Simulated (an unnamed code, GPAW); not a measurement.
# 2H-NbSTe 3 layers, 2H (AA'): dipole along the normal against field, fitted and tested on a withheld row

System: 2H-NbSTe 3 layers, 2H (AA'), 3 Te, 3 Nb and 3 S in the cell. Cell as run: a = 3.475, b = 3.475, c = 34.225 Å, angles 90.0, 90.0, 120.0°, 9 atoms.

Method: unnamed-code plane waves; layer without images along its normal, relaxation of atoms and in-plane cell, with D3(BJ) dispersion; induced dipole against applied field (GPAW 26.7.0 and the unnamed code). Settings shared by all rows: cutoff 400 eV. The cell holds an odd number of electrons, so without spin polarisation it must come out metallic and without a moment, whatever its true state. The layer's cell and atoms come from the relaxation; spin-orbit coupling and temperature are left out.

The table, with one value held back:

| field (V/Å) | dipole along the normal (e·Å) |
| --- | --- |
| -0.2 | -0.2493 |
| -0.1 | -0.1423 |
| -0.05 | -0.0888 |
| 0 | ? |
| 0.05 | 0.0183 |
| 0.1 | 0.0718 |
| 0.2 | 0.1790 |
| 0.3 | 0.2861 |

**Question.** Fit the rows given and predict the dipole along the normal at field = 0 V/Å.

**Law.** In a weak field the induced dipole is proportional to the field, so the points should lie on a straight line whose intercept is the permanent dipole. In symbols, p = c0 + c1 F, with dipole along the normal in e·Å.

**Fit.** Least squares on 7 rows: the means are 0.0428571 for F and 0.0106857 for the value; the sums about the means are Sxx = 0.182143 and Sxy = 0.195049. So c1 = Sxy/Sxx = 1.07086 and c0 = 0.0106857 − c1 × 0.0428571 = -0.035208.

| field (V/Å) | computed | fit | computed − fit |
| --- | --- | --- | --- |
| -0.2 | -0.2493 | -0.24938 | 0.00008 |
| -0.1 | -0.1423 | -0.14229 | -0.00001 |
| -0.05 | -0.0888 | -0.08875 | -0.00005 |
| 0.05 | 0.0183 | 0.01833 | -0.00003 |
| 0.1 | 0.0718 | 0.07188 | -0.00008 |
| 0.2 | 0.1790 | 0.17896 | 0.00004 |
| 0.3 | 0.2861 | 0.28605 | 0.00005 |

The slope, 1.07 e Å²/V, is the response of the cell; times 14.40 eV Å it is a polarisability volume α of 15.4 Å³. Over the cell's area of 10.46 Å², 4πα/A = 18.5 Å, which in a slab model is d (1 − 1/ε).

**Prediction.** At field = 0 V/Å the law predicts -0.03521 e·Å. The computed value is -0.0367 e·Å, 0.00149 below the prediction. The row lies between fitted rows, so this is an interpolation. The miss is 28 times the rms residual of the fit, 0.00005.

Wall times in the study that this comes from, which may hold more runs than are used here (GPAW, whole script, PBE, NbTeS, 9 atoms, k-mesh 9×9, cutoff 400 eV): 8 runs, 4.3 to 15 min each, on 1 thread of Intel Xeon Platinum 8488C (Sapphire Rapids), shared host.

[Hosts, paths, dates, database ids (printed as entryN), source tags and the programs' standing remarks are cut or masked in the printed files.]
